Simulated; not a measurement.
# Se_i (6-fold void) in CdSe (F-43m), charge −1, part 2 of 2

How does the lattice of CdSe (F-43m) respond to Se_i (6-fold void) at charge −1, and which states lie at the filling edge? The model is a cell of 54 host atoms with 1 Se put in.

Plane-wave PAW DFT, r2SCAN; relaxation and single points of a defect supercell at fixed charge in a uniform background.

So far: The structure; Relaxation, r2SCAN.

### Step 3. Single point on the relaxed structure

Level of this step: plane-wave PAW DFT, r2SCAN; single point of a charged defect supercell on the structure relaxed with r2SCAN.

Defect states can disperse in a cell of this size, so the energy is taken again at a 2×2×2 shifted mesh, on the relaxed structure. This run also reports how far each state near the gap is spread, and the spin density at the nuclei.

The sampling is now a 2×2×2 shifted mesh.

File qm1_M1.point/input.yaml:

```yaml
crystal:
  checkpoint: "../qm1_M1.relax.run"
  host: checkpoint
total_charge: -1
basis:
  ecutwfc: 500
  xc_grid: 2
hamiltonian:
  xc: r2scan
kpoints:
  mp_grid: { grid: [2, 2, 2], shift: [0.5, 0.5, 0.5] }
magnetization:
  spin_polarized: true
  initial_magnetization: 1
  spin_locking: { lock_magnetization: hard }
scf:
  occupations: { method: fermi_dirac, width: 0.01 }
  max_iter: 100
output:
  forces: true
  eigenvalues: true
  charged_corrections:
    epsilon: 8.42
    static_epsilon: 12.2
    defect_position: [0.708333, 0.208333, 0.875]
  eigenstates: { localisation: true }
  populations: true
  efg: {}
checkpoint:
  read: "../qm1_M1.relax.run"
  write: "../qm1_M1.point.run"
  compress: false
  write_wavefunctions: false
  write_every: 100000
```

Command:

```bash
$ dft run input.yaml --threads 10 --pin off --max-ram 37683MiB --backend cuda --events-out ev --progress --plain --runs-dir out
```

Numbers of over 12 decimals in the logs are rounded to 6 here.

The log of the run:

```text
[...]
crystal.checkpoint: the structure is that of <dir>, a `relax` run, at its step 15: its result, under r2scan at a charge of -1 e; 55 atoms read, 0 with a starting moment; crystal.structure_sha256 for this input is
Cd: output.efg is read without spin–orbit coupling, which moves field gradients at and beside such atoms by some per cent and up to a factor of two; PAW files take it under magnetization.noncollinear and magnetization.spin_orbit
[...]
GPU FFT provider: cuFFT
GPU libraries: cuBLAS 13.8.2, cuFFT 12.4.0, cuSOLVER 12.3.4
Crystal: 55 atoms, lattice volume = 1557.952 Å³
Basis set: ecut = 500 eV, 39597 PW (Γ), exchange–correlation on 192×192×192 points (8 copies of the dense FFT grid, shifted against one another)
Bands: 594, of which v1, the nominal top of the filled ones, is band 495 counted from 1 (494 counted from 0)
Symmetry: 1 space group operations
[...]
k-points: 4 of 8 (time reversal used)
[...]
Stability of the state it starts from, as read at its close in the collinear treatment: not read, because the mixer in use, unlike msr1, does not test its closes by its own steps (another_mixer); its run was given moments
Starting moments: Σ|m| = 1 μB on 55 of 55 sites; this step starts from the density that it was given
[...]
GPU buffer pool allocated for 884736 grid points (all kernels)
[...]
SCF iter  11: F=-376658.821141 eV  HF=-376658.821141 eV  |F-HF|=5.97e-8  |Δ(HF+E_count)|=   2.76e-7  Δρ=8.16e-7 (↑7.52e-7 ↓8.16e-7)  dr2=3.10e-8  dr2_τ=2.40e-10  dr2_m=8.43e-10  M=1.000 μB ∫|m|=1.050 μB  ethr=1.00e-11  ⟨swp⟩=4.4  Hψ=15137  notcnv=0
SCF 1 converged in 11 iterations: F = -376658.821141 eV  dr2 = 3.10e-8
[...]
this state was not tested for a lower state beside it, because the mixer in use, unlike msr1, does not test its closes by its own steps (another_mixer; see scf.mixing.algorithm and scf.lower_state_search)
SCF converged after 11 iterations
Magnetization: 1.0000 μB (495.0000 up, 494.0000 down)
Absolute magnetization: 1.0324 μB (∫|ρ↑−ρ↓|, with the PAW one-centre terms)
[...]
Per-site moments (μB) at R_I (Å): [(0.00671664, 1.091992), (0.011907, 1.091861), (0.00697341, 1.090096), [... 52 left out ...]
Free energy (F): -376658.821141 eV
[...]
Internal energy: -376658.821140 eV  (E = F + TS)
E sigma→0 (E₀):  -376658.821140 eV
Entropy (-TS):   -0.000000 eV (-0.000 meV/atom)
Fermi energy:    8.977357 (↑ 9.468886, ↓ 8.041926) eV
[...]
--- Forces (eV/Å), atoms counted from 1 ---
  atom   1  Cd    -0.00618535    -0.06276993    -0.04907549
  atom   2  Se     0.03433200     0.03184062     0.03189427
  [... 22 atoms left out ...]
  atom  25  Cd    -0.02325959    -0.00362848    -0.01109384
  [... 4 atoms left out ...]
  atom  30  Se     0.01837845     0.00232759     0.00383568
  [... 6 atoms left out ...]
  atom  37  Cd     0.00864870     0.01662130     0.02228814
  atom  38  Se     0.08331479     0.09881158    -0.06799698
  [... 3 atoms left out ...]
  atom  42  Se     0.02803425     0.02644415     0.01886190
  atom  43  Cd    -0.07487090     0.00366430    -0.04022630
  [... 3 atoms left out ...]
  atom  47  Cd     0.00417391     0.01776725     0.01498597
  atom  48  Se    -0.05383465     0.14689213    -0.15525593
  [... 6 atoms left out ...]
  atom  55  Se    -0.05606328    -0.15620312     0.15212730
  max |Σ_I F_I| component: 1.83e-3 eV/Å
--- PAW observables at the nuclei: V_zz in 10²¹ V/m², potentials from the cell's mean, atoms counted from 1 ---
  atom   1  Cd V_zz =    -1.247333   η = 0.6497   by run symmetry: allowed
            electrostatic potential = -7703.883236 V   contact ρ = 1035223.082621 e/Å³   contact ρ_s (e/Å³): all electrons +1.912506, valence +1.898658
  [... 46 lines on atoms farther from the defect left out ...]
  atom  25  Cd V_zz =    -0.814740   η = 0.8222   by run symmetry: allowed
[...]
atom  30  Se V_zz =    -0.856858   η = 0.4735   by run symmetry: allowed
[...]
atom  37  Cd V_zz =    -1.627970   η = 0.1997   by run symmetry: allowed
[...]
atom  38  Se V_zz =    +4.117712   η = 0.9735   by run symmetry: allowed
[...]
atom  42  Se V_zz =    -3.916374   η = 0.3759   by run symmetry: allowed
[...]
atom  43  Cd V_zz =   +11.231876   η = 0.1682   by run symmetry: allowed
[...]
atom  47  Cd V_zz =    +5.830637   η = 0.4403   by run symmetry: allowed
[...]
atom  48  Se V_zz =   +49.762477   η = 0.1317   by run symmetry: allowed
[...]
atom  55  Se V_zz =   +50.256321   η = 0.1334   by run symmetry: allowed
[...]
--- Charged-cell corrections in eV (Makov–Payne, q = -1.000 e, ε = 8.420 of the electrons, 12.200 with the ions) ---
[...]
E_corr1          = +0.213042  (monopole, q²α_M/2εL)
  F Makov-Payne    = n/a  (the rows are of the electrons' constant alone; dft place-levels tells what screens the charge)
[...]
--- Band table (eV; the first three rows and the last of 8) ---
[...]
[... further k-points left out ...]
--- Löwdin populations: 55 sites ---
  site symbol       q [e]    m [muB]
     0     Cd     18.7541     0.0217
     1     Se     17.0976     0.0135
  [... 22 atoms left out ...]
    24     Cd     18.7534     0.0223
  [... 4 atoms left out ...]
    29     Se     17.0888     0.0133
  [... 6 atoms left out ...]
    36     Cd     18.7534     0.0209
    37     Se     17.0663     0.0098
  [... 3 atoms left out ...]
    41     Se     17.0810     0.0129
    42     Cd     18.7552     0.0176
  [... 3 atoms left out ...]
    46     Cd     18.7281     0.0165
    47     Se     16.6766     0.0258
  [... 6 atoms left out ...]
    54     Se     16.6756     0.0258
  spilling = 0.004966 (of n_electrons = 989.000000)
```

Run time: 30 s. Hardware: 1 × NVIDIA H100 80GB HBM3 with 10 threads of AMD EPYC 7R13 (Zen 3), shared host; peak memory 5.6 GiB; 3.7 min of CPU time.

Under r2SCAN at a 2×2×2 shifted mesh the largest force component on this structure is 0.16 eV/Å, so it isn't at rest in these settings.

From eigenstates.tsv, first k-point; energies on the run's zero. The participation number counts the atoms that a state is spread over, of 55; bands count from 0.

| spin | band | energy (eV) | occupation | participation | largest share on | share |
| --- | --- | --- | --- | --- | --- | --- |
| down | 488 | 6.560 | 1.00 | 34.2 | Se14 | 0.05 |
| down | 489 | 6.611 | 1.00 | 39.0 | Se22 | 0.04 |
| down | 490 | 6.885 | 1.00 | 35.1 | Se8 | 0.05 |
| down | 491 | 6.941 | 1.00 | 38.4 | Se22 | 0.04 |
| down | 492 | 7.083 | 1.00 | 7.6 | Se48 | 0.24 |
| down | 493 | 7.370 | 1.00 | 4.9 | Se55 | 0.31 |
| down | 494 | 8.611 | 0.00 | 52.7 | Cd17 | 0.02 |
| down | 495 | 9.713 | 0.00 | 45.0 | Cd49 | 0.03 |
| down | 496 | 9.940 | 0.00 | 40.1 | Cd31 | 0.06 |
| down | 497 | 10.028 | 0.00 | 38.9 | Se38 | 0.04 |
| down | 498 | 10.075 | 0.00 | 37.3 | Cd21 | 0.07 |
| up | 489 | 6.597 | 1.00 | 39.0 | Se22 | 0.04 |
| up | 490 | 6.872 | 1.00 | 35.1 | Se8 | 0.05 |
| up | 491 | 6.927 | 1.00 | 38.4 | Se22 | 0.04 |
| up | 492 | 7.066 | 1.00 | 7.6 | Se48 | 0.24 |
| up | 493 | 7.355 | 1.00 | 4.9 | Se55 | 0.31 |
| up | 494 | 8.579 | 1.00 | 52.8 | Cd17 | 0.02 |
| up | 495 | 9.684 | 0.00 | 45.2 | Cd49 | 0.03 |
| up | 496 | 9.914 | 0.00 | 40.2 | Cd31 | 0.06 |
| up | 497 | 9.993 | 0.00 | 38.3 | Se38 | 0.04 |
| up | 498 | 10.044 | 0.00 | 37.4 | Cd21 | 0.07 |
| up | 499 | 10.063 | 0.00 | 38.2 | Cd3 | 0.06 |

Valence electrons by atom (Löwdin), nearest atoms first, with the excess over far atoms of the same element, which can also hold differences between inequivalent host sites (the log counts sites from 0):

| atom | distance from the centre (Å) | electrons | excess |
| --- | --- | --- | --- |
| Se55 | 1.43 | 16.676 | -0.419 |
| Cd37 | 2.54 | 18.753 | -0.002 |
| Se38 | 2.58 | 17.066 | -0.028 |
| Cd47 | 2.58 | 18.728 | -0.027 |
| Se42 | 2.66 | 17.081 | -0.014 |
| Cd43 | 2.90 | 18.755 | 0.000 |
| Se48 | 3.54 | 16.677 | -0.418 |
| Se30 | 3.97 | 17.089 | -0.006 |

The atoms' spheres hold 0.50 of the 1 μB, none over 0.02 μB.

Isotropic hyperfine couplings from the contact spin densities (Fermi contact term with core polarisation, no dipolar part), the largest:

| atom | isotope | distance from the centre (Å) | contact spin density (e/Å³) | A (MHz) |
| --- | --- | --- | --- | --- |
| Cd39 | 111Cd | 5.03 | 2.67 | -376.6 |
| Cd33 | 111Cd | 8.46 | 2.06 | -290.0 |
| Cd19 | 111Cd | 5.91 | 2.05 | -289.8 |
| Cd21 | 111Cd | 5.91 | 2.04 | -288.1 |
| Cd3 | 111Cd | 7.31 | 2.03 | -285.7 |
| Cd31 | 111Cd | 5.98 | 1.98 | -280.0 |
| Cd35 | 111Cd | 5.86 | 1.97 | -277.9 |
| Cd25 | 111Cd | 3.97 | 1.97 | -277.9 |
| Cd17 | 111Cd | 7.28 | 1.92 | -271.0 |
| Cd7 | 111Cd | 5.87 | 1.92 | -270.8 |

### Step 4. Outcome

```yaml
charge: −1
total_moment: 1.00 μB, locked in the input
energy_gained_in_the_first_finished_relaxation_of_this_state_as_set_up: 3.56 eV, from the start as set up
largest_displacement_from_the_places_given_at_the_start: 1.44 Å
neighbours_of_se55: Se 2.47, Cd 2.58, Cd 2.84, Cd 2.85, Se 3.14, Se 3.66, Se 3.67 Å
states_at_the_filling_edge: highest filled above lowest empty
```

**Reading.** At charge −1 the cell relaxes by 3.56 eV from its start (a figure that depends in part on that start) in its first finished relaxation; after the last one (r2SCAN) atoms stand up to 1.44 Å from the places given at the start. The energy fell by 3.562 eV from the randomly displaced start; against the sites as typed, Se55 ends farthest off, by 1.44 Å, once the mean shift is taken out. Se55 ends 1.43 Å from where it was put, so the defect's name tells the start alone. Under r2SCAN at a 2×2×2 shifted mesh, the highest filled level lies above the lowest empty one, over k-points or spin channels, under a smearing of 0.01 eV. Under r2SCAN the spin or a carrier reads as spread out; as far as it is, those hyperfine couplings shrink as the cell grows and aren't those of a centre alone. What this leaves open: r2SCAN makes the gap too small and tends to spread out bound carriers; spin–orbit coupling, which can matter with heavy atoms, is left out; force components of up to 0.16 eV/Å remain in a run at the final settings.

[Logs are printed without paths, hosts, clocks, repeated set-up lines and the standing remarks that a program may print on its own settings, such as how far it seeks lower states.]

[Hosts, paths, dates, database ids (printed as entryN), source tags and the programs' standing remarks are cut or masked in the printed files.]

[A defect's name tells the site on which it was built; relaxed atoms can leave that site.]

[For some hosts the program warned that the k-mesh of the response run may be too coarse for force constants and the static dielectric constant; such warnings are not shown here.]
